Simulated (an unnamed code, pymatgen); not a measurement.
**An unknown phase: cell and symmetry from its lines**

The list is the powder pattern of one crystalline phase, taken with X-rays of λ = 1.2398 Å. It contains Zn, Cu and O. Its calculated density is 6.39 g/cm³.

Simulated with pymatgen: kinematic powder X-ray diffraction, neutral independent atoms without anomalous dispersion, Lorentz-polarisation factor of an unpolarised beam without monochromator; isotropic B of 0.27 Å² (Zn), 0.31 Å² (Cu) and 0.4 Å² (O). Listed are the 25 strongest lines between 0° and 65°, the first 20.

2θ in degrees (relative intensity): 12.579 (1.9), 25.020 (1.8), 25.312 (1.6), 26.918 (71), 30.889 (72), 30.927 (100), 33.506 (0.9), 37.283 (2.3), 38.373 (30), 38.496 (33), 40.346 (4.8), 40.375 (6.5), 49.335 (1.4), 49.560 (14), 50.073 (38), 50.148 (32), 55.484 (16), 56.989 (2.5), 57.295 (15), 62.637 (4.1)

**Task.** Index the lines, give the cell and say what the absences tell of the space group.

A cell with orthorhombic axes accounts for every line: 1/d² = h²/a² + k²/b² + l²/c². Least squares over the listed lines gives 1/a² = 0.114289, 1/b² = 0.070701 and 1/c² = 0.007807 Å⁻².

```
2θ (°)  1/d² obs  hkl  1/d² calc
12.579   0.03123  002    0.03123
25.020   0.12210  101    0.12210
25.312   0.12492  004    0.12492
26.918   0.14097  013    0.14097
30.889   0.18455  103    0.18456
30.927   0.18499  110    0.18499
33.506   0.21621  112    0.21622
37.283   0.26589  015    0.26589
38.373   0.28107  006    0.28107
38.496   0.28280  020    0.28280
40.346   0.30948  105    0.30948
40.375   0.30991  114    0.30991
49.335   0.45327  017    0.45327
49.560   0.45716  200    0.45715
50.073   0.46606  116    0.46606
50.148   0.46736  123    0.46736
55.484   0.56387  026    0.56387
56.989   0.59228  125    0.59228
57.295   0.59812  213    0.59812
62.637   0.70311  019    0.70311
```

Cell: a = 2.9580 Å, b = 3.7609 Å, c = 11.3173 Å; volume 125.9 Å³. The axes may be named in another order, which changes the symbols below.

All indices obey h+k+l=2n, so the lattice is body-centred (I). The space group sets no further condition on zones or rows. Absences alone leave I222, I2_12_12_1, I2mm, Im2m, Imm2 and Immm; intensities must choose among them.

The cell's mass is ρV/1.6605 = 485 u, which 2 × Zn2CuO3 (242.36 u each) matches.

The structure behind the pattern is Zn₂CuO₃ in Immm (no. 71):

| site | atom | x | y | z |
| --- | --- | --- | --- | --- |
| 4j | Zn | 1/2 | 0 | 0.8444 |
| 2d | Cu | 0 | 1/2 | 0 |
| 2a | O | 0 | 0 | 0 |
| 4j | O | 1/2 | 0 | 0.6695 |

The structure is made up (other elements in a known structure type) and was relaxed with DFT (PBE) in that symmetry; it need not be stable.

Run times and hardware (Zn2CuO3), all on 4 threads of Intel Xeon Platinum 8581C at 2.30GHz (Emerald Rapids), shared host:

| program | run | level | atoms | k-mesh | cutoff | wall time |
| --- | --- | --- | --- | --- | --- | --- |
| pymatgen | X-ray powder pattern | – | – | – | – | 1.2 s |
| unnamed code | cell relaxation | PBE, spin-polarised | 6 | 11×11×11 | 420 eV | 82 s |

[Logs are printed without paths, hosts, clocks, repeated set-up lines and the standing remarks that a program may print on its own settings, such as how far it seeks lower states.]

[A formula made up here can match a known compound.]
